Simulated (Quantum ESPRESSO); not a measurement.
# 2H-WSSe, 2 layers, AA' stacking, stepped through the field along the normal, part 2 of 4

Aim: how the results for 2H-WSSe, 2 layers, AA' stacking change with the field along the normal.

Quantum ESPRESSO 7.5; plane-wave DFT, PBE, GBRV ultrasoft pseudopotentials.

So far. Step 2 (Relaxing cell and ions of the reference):  The last row is no step: it is a fresh SCF in the final cell with a new plane-wave basis, +2 meV from the row before.

### Step 3. Self-consistent run, 0 V/Å

The self-consistent run of this member.

Level of this step: plane-wave DFT, PBE, GBRV ultrasoft pseudopotentials (Quantum ESPRESSO 7.5).

m0.scf.in

```
&control
  prefix = 'm0.scf'
  outdir = './out'
  pseudo_dir = './pseudo'
  calculation = 'scf'
  tprnfor = .true.
  tefield = .true.
  dipfield = .true.
/
&system
  ibrav = 0
  nat = 6
  ntyp = 3
  ecutwfc = 40
  ecutrho = 200
  occupations = 'smearing'
  smearing = 'fd'
  degauss = 0.002
  edir = 3
  emaxpos = 0.97
  eopreg = 0.04
  eamp = 0.0
  nbnd = 32
/
&electrons
  conv_thr = 1e-09
  mixing_beta = 0.4
  electron_maxstep = 120
  mixing_mode = 'plain'
/
ATOMIC_SPECIES
  Se  78.9710  se_pbe_v1.uspp.F.UPF
  W   183.8400  w_pbe_v1.2.uspp.F.UPF
  S   32.0600  s_pbe_v1.4.uspp.F.UPF
CELL_PARAMETERS angstrom
  3.22046184700000 0.00000000000000 0.00000000000000
  -1.61023092400000 2.78900177200000 0.00000000000000
  0.00000000000000 0.00000000000000 27.40962561700000
ATOMIC_POSITIONS crystal
  Se  0.333333333300 0.666666666700 0.325977280300
  W   0.000000000000 0.000000000000 0.388718857000
  S   0.333333333300 0.666666666700 0.445000037500
  Se  0.000000000000 0.000000000000 0.555476934100
  W   0.333333333300 0.666666666700 0.618199931800
  S   0.000000000000 0.000000000000 0.674530280000
K_POINTS automatic
  12 12 1 0 0 0
```

Run with:

```sh
$ OMP_NUM_THREADS=1 mpirun -n 4 pw.x -nk 4 -in m0.scf.in > m0.scf.out
```

The program printed:

```text
[banner, memory and clock lines left out]
Program PWSCF v.7.5 starts
[citation notice left out]

[...]
bravais-lattice index     =            0
     lattice parameter (alat)  =       6.0858  a.u.
     unit-cell volume          =    1661.3711 (a.u.)^3
     number of atoms/cell      =            6
     number of atomic types    =            3
     number of electrons       =        52.00
     number of Kohn-Sham states=           32
     kinetic-energy cutoff     =      40.0000  Ry
     charge density cutoff     =     200.0000  Ry
     scf convergence threshold =      1.0E-09
     mixing beta               =       0.4000
     number of iterations used =            8  plain     mixing
     Exchange-correlation=  SLA  PW   PBX  PBC
                           (   1   4   3   4   0   0   0)

[...]
PseudoPot. # 1 for Se read from file:
     ./pseudo/se_pbe_v1.uspp.F.UPF
     Pseudo is Ultrasoft + core correction, Zval =  6.0
     Generated by new atomic code, or converted to UPF format
     Using radial grid of  877 points,  6 beta functions with:
                l(1) =   0
                l(2) =   0
                l(3) =   1
                l(4) =   1
                l(5) =   2
                l(6) =   2
     Q(r) pseudized with  8 coefficients,  rinner =    1.300   1.300   1.300
                                                       1.300   1.300

     PseudoPot. # 2 for W  read from file:
     ./pseudo/w_pbe_v1.2.uspp.F.UPF
     Pseudo is Ultrasoft + core correction, Zval = 14.0
     Generated by new atomic code, or converted to UPF format
     Using radial grid of  923 points,  8 beta functions with:
                l(1) =   0
                l(2) =   0
                l(3) =   0
                l(4) =   1
                l(5) =   1
                l(6) =   2
                l(7) =   2
                l(8) =   3
     Q(r) pseudized with  6 coefficients,  rinner =    1.350   1.350   1.350
                                                       1.350   1.350   1.350
                                                       1.350

     PseudoPot. # 3 for S  read from file:
     ./pseudo/s_pbe_v1.4.uspp.F.UPF
     Pseudo is Ultrasoft + core correction, Zval =  6.0
     Generated by new atomic code, or converted to UPF format
     Using radial grid of  907 points,  6 beta functions with:
                l(1) =   0
                l(2) =   0
                l(3) =   1
                l(4) =   1
                l(5) =   2
                l(6) =   2
     Q(r) pseudized with  8 coefficients,  rinner =    1.300   1.300   1.300
                                                       1.300   1.300

     atomic species   valence    mass     pseudopotential
     Se                6.00    78.97100     Se( 1.00)
     W                14.00   183.84000     W ( 1.00)
     S                 6.00    32.06000     S ( 1.00)

     No symmetry found

[...]
number of k points=    74  Fermi-Dirac smearing, width (Ry)=  0.0020
[...]
Dense  grid:    79499 G-vectors     FFT dimensions: (  27,  27, 240)

     Smooth grid:    56885 G-vectors     FFT dimensions: (  25,  25, 216)

     Initial potential from superposition of free atoms

     starting charge      51.7991, renormalised to      52.0000

     negative rho (up, down):  1.256E-01 0.000E+00

     Adding external electric field

     Computed dipole along edir(3) :
        Dipole                0.0153 Ry au,          0.0388 Debye
        Dipole field          0.0001 Ry au,

        Potential amp.       -0.0115 Ry
        Total length         49.7248 bohr

     Starting wfcs are   42 randomized atomic wfcs

     per-process dynamical memory:   136.8 Mb

     Self-consistent Calculation

     iteration #  1     ecut=    40.00 Ry     beta= 0.40
     Davidson diagonalization with overlap
     ethr =  1.00E-02,  avg # of iterations =  2.2

     Threshold (ethr) on eigenvalues was too large:
     Diagonalizing with lowered threshold

     Davidson diagonalization with overlap
     ethr =  3.74E-04,  avg # of iterations =  2.0

     negative rho (up, down):  1.274E-01 0.000E+00

     Adding external electric field

     Computed dipole along edir(3) :
        Dipole               -0.6575 Ry au,         -1.6711 Debye
        Dipole field         -0.0050 Ry au,

        Potential amp.        0.4946 Ry
        Total length         49.7248 bohr

     total energy              =    -453.92174087 Ry
     estimated scf accuracy    <       0.22243733 Ry

     iteration #  2     ecut=    40.00 Ry     beta= 0.40
[...]
negative rho (up, down):  1.275E-01 0.000E+00

[...]
Dipole               -0.0263 Ry au,         -0.0669 Debye
[...]
total energy              =    -453.30349769 Ry
     estimated scf accuracy    <      24.32310261 Ry

     iteration #  3     ecut=    40.00 Ry     beta= 0.40
[...]
negative rho (up, down):  1.287E-01 0.000E+00

[...]
Dipole                0.1219 Ry au,          0.3098 Debye
[...]
total energy              =    -453.95667364 Ry
     estimated scf accuracy    <       0.08027611 Ry

     iteration #  4     ecut=    40.00 Ry     beta= 0.40
[...]
negative rho (up, down):  1.299E-01 0.000E+00

[...]
Dipole                0.0344 Ry au,          0.0874 Debye
[...]
total energy              =    -453.96384254 Ry
     estimated scf accuracy    <       0.13926903 Ry

     iteration #  5     ecut=    40.00 Ry     beta= 0.40
[...]
negative rho (up, down):  1.302E-01 0.000E+00

[...]
Dipole                0.0142 Ry au,          0.0361 Debye
[...]
total energy              =    -453.97082003 Ry
     estimated scf accuracy    <       0.05710858 Ry

     iteration #  6     ecut=    40.00 Ry     beta= 0.40
[...]
negative rho (up, down):  1.313E-01 0.000E+00

[...]
Dipole               -0.0143 Ry au,         -0.0364 Debye
[...]
total energy              =    -453.97183267 Ry
     estimated scf accuracy    <       0.02833853 Ry

[...]
iteration # 17     ecut=    40.00 Ry     beta= 0.40
[...]
negative rho (up, down):  1.316E-01 0.000E+00

[...]
Dipole               -0.1296 Ry au,         -0.3295 Debye
[...]
total energy              =    -453.96971158 Ry
     estimated scf accuracy    <       0.00000004 Ry

     iteration # 18     ecut=    40.00 Ry     beta= 0.40
[...]
negative rho (up, down):  1.316E-01 0.000E+00

[...]
Dipole               -0.1297 Ry au,         -0.3296 Debye
[...]
total energy              =    -453.96971160 Ry
     estimated scf accuracy    <          6.5E-09 Ry

     iteration # 19     ecut=    40.00 Ry     beta= 0.40
[...]
negative rho (up, down):  1.316E-01 0.000E+00

[...]
Dipole               -0.1297 Ry au,         -0.3296 Debye
[...]
total energy              =    -453.96971160 Ry
     estimated scf accuracy    <          1.5E-09 Ry

     iteration # 20     ecut=    40.00 Ry     beta= 0.40
[...]
negative rho (up, down):  1.316E-01 0.000E+00

[...]
Dipole               -0.1296 Ry au,         -0.3293 Debye
[...]
End of self-consistent calculation

          k = 0.0000 0.0000 0.0000 (  7089 PWs)   bands (ev):

   -72.1546 -71.5078 -36.4061 -36.2446 -36.2446 -35.7578 -35.5977 -35.5977
   -13.0192 -12.3774 -11.5352 -10.8437  -4.6121  -3.7277  -0.8115  -0.8115
    -0.7581  -0.1481  -0.1481   0.4274   0.6374   0.6374   1.2858   1.2858
     1.8836   2.5660   4.7980   4.7980   5.0628   5.0628   5.4702   5.4702

          k = 0.0000 0.0962 0.0000 (  7057 PWs)   bands (ev):

   -72.1536 -71.5069 -36.4021 -36.2645 -36.2491 -35.7538 -35.6176 -35.6022
   -12.9079 -12.2674 -11.4822 -10.7935  -4.4758  -3.5933  -1.1910  -0.8215
    -0.7307  -0.4535  -0.0651   0.1928   0.4845   0.6276   1.1308   1.2039
     1.8821   2.4462   4.6349   4.7388   4.8390   5.0903   5.3133   5.3751

[...]
the Fermi energy is     3.0617 ev

!    total energy              =    -453.96971160 Ry
     estimated scf accuracy    <          6.2E-10 Ry
     smearing contrib. (-TS)   =      -0.00000000 Ry
     internal energy E=F+TS    =    -453.96971160 Ry

     The total energy is F=E-TS. E is the sum of the following terms:
     one-electron contribution =   -3155.74523558 Ry
     hartree contribution      =    1582.71126036 Ry
     xc contribution           =    -158.97228682 Ry
     ewald contribution        =    1278.03642347 Ry
     electric field correction =       0.00012697 Ry

     convergence has been achieved in  20 iterations

     negative rho (up, down):  1.316E-01 0.000E+00

     Forces acting on atoms (cartesian axes, Ry/au):

     atom    1 type  1   force =    -0.00000003   -0.00000001   -0.00475898
     atom    2 type  2   force =     0.00000008    0.00000002   -0.00283608
     atom    3 type  3   force =    -0.00000000   -0.00000001    0.00010278
     atom    4 type  1   force =    -0.00000001    0.00000001    0.00049747
     atom    5 type  2   force =     0.00000001    0.00000000    0.00255304
     atom    6 type  3   force =    -0.00000004   -0.00000002    0.00444176

     Total force =     0.007563     Total SCF correction =     0.000184

[...]
```

The job ended after 2.7 min (4 MPI ranks of Arm Neoverse V2, shared host; peak memory 0.83 GiB; 11 min of CPU time).

Read from the output:

* free energy: -6176.5726 eV
* Fermi energy: 3.062 eV
* dipole along the normal: -0.06856 e·Å
* valence top, on the run's zero: 2.566 eV
* conduction bottom, on the run's zero: 3.597 eV
* gap by band count: 1.031 eV

### Step 4. Potential by pp.x, 0 V/Å

plot_num = 11 writes the bare and Hartree potential, from which vacuum levels or, in a crystal, the mean potential are read.

m0.pot.in

```
&inputpp
  prefix = 'm0.scf'
  outdir = './out'
  filplot = 'm0.pot.dat'
  plot_num = 11
/
```

Run with:

```sh
$ OMP_NUM_THREADS=1 mpirun -n 4 pp.x -in m0.pot.in > m0.pot.out
```

The program printed:

```text
[banner, memory and clock lines left out]
Program POST-PROC v.7.5 starts

          URL

     ./out/m0.scf.save/

     IMPORTANT: XC functional enforced from input :
     Exchange-correlation= PBE
                           (   1   4   3   4   0   0   0)
     Any further DFT definition will be discarded
     Please, verify this is what you really want

     negative rho (up, down):  1.316E-01 0.000E+00

     Adding external electric field

     Computed dipole along edir(3) :
        Dipole               -0.1296 Ry au,         -0.3293 Debye
        Dipole field         -0.0010 Ry au,

        Potential amp.        0.0975 Ry
        Total length         49.7248 bohr

     Calling punch_plot, plot_num =  11

     Adding external electric field

     Computed dipole along edir(3) :
        Dipole               -0.1296 Ry au,         -0.3293 Debye
        Dipole field         -0.0010 Ry au,

        Potential amp.        0.0975 Ry
        Total length         49.7248 bohr

     Writing data to file  m0.pot.dat
     Message from routine chdens:
     namelist plot not found or invalid, exiting
```

Run time: 1.3 s. Hardware: 4 MPI ranks; peak memory 0.16 GiB; 4.7 s of CPU time.

Numbers from this step:

| Item | Value |
| --- | --- |
| slope of the potential above | 3.96e-5 eV/Å |
| upper vacuum line continued to the top atoms, over the valence top | 5.692 eV |
| slope of the potential below | -5.05e-5 eV/Å |
| lower vacuum line continued to the bottom atoms, over the valence top | 4.310 eV |
| vacuum level at the upper face over the valence top of the mesh | 5.692 eV |
| vacuum level at the lower face over the valence top of the mesh | 4.311 eV |

The potential energy, planar mean oscillates, so the rows of the table below give means over windows of 1 Å about each position, cut where the curve ends. Its maxima inside the range that stand out by 2 % of the span (Å: eV): 9.7: -6.00, 11.5: -7.07, 13.7: 4.00, 16.0: -5.40, 17.8: -6.36, 26.4: 5.69. Its minima: 8.9: -17.9, 10.6: -12.5, 12.2: -13.7, 15.2: -17.3, 16.9: -11.9, 18.5: -13.1.

Electrostatic potential energy of an electron, with the sawtooth; zero at the highest filled level of the SCF mesh. Potential energy, planar mean against z; means over each step:

z (Å), potential energy, planar mean (eV) and a bar from the least value:
```
        0        4.4 ############################
        1        4.3 ############################
        2        4.3 ############################
        3        4.3 ############################
        4        4.3 ############################
        5        4.3 ############################
        6        4.3 ############################
        7        4.1 ############################
        8       -0.6 #####################
        9      -14.5 
       10       -8.5 #########
       11      -10.4 ######
       12      -11.0 #####
       13       -0.5 #####################
       14        2.7 ##########################
       15      -12.1 ###
       16       -8.0 ##########
       17      -10.7 ######
       18       -9.1 ########
       19       -4.3 ###############
       20        5.1 #############################
       21        5.7 ##############################
       22        5.7 ##############################
       23        5.7 ##############################
       24        5.7 ##############################
       25        5.7 ##############################
       26        5.7 ##############################
       27        5.3 #############################
```

(Continued in part 3 of 4.)

[Logs are printed without paths, hosts, clocks, repeated set-up lines and the standing remarks that a program may print on its own settings, such as how far it seeks lower states.]

[Hosts, paths, dates, database ids (printed as entryN), source tags and the programs' standing remarks are cut or masked in the printed files.]

[Maps of the electrostatic potential energy from the unnamed code leave out the sawtooth potential of an applied field or a dipole correction, so their vacuum need not be flat; planar profiles and work functions include it.]
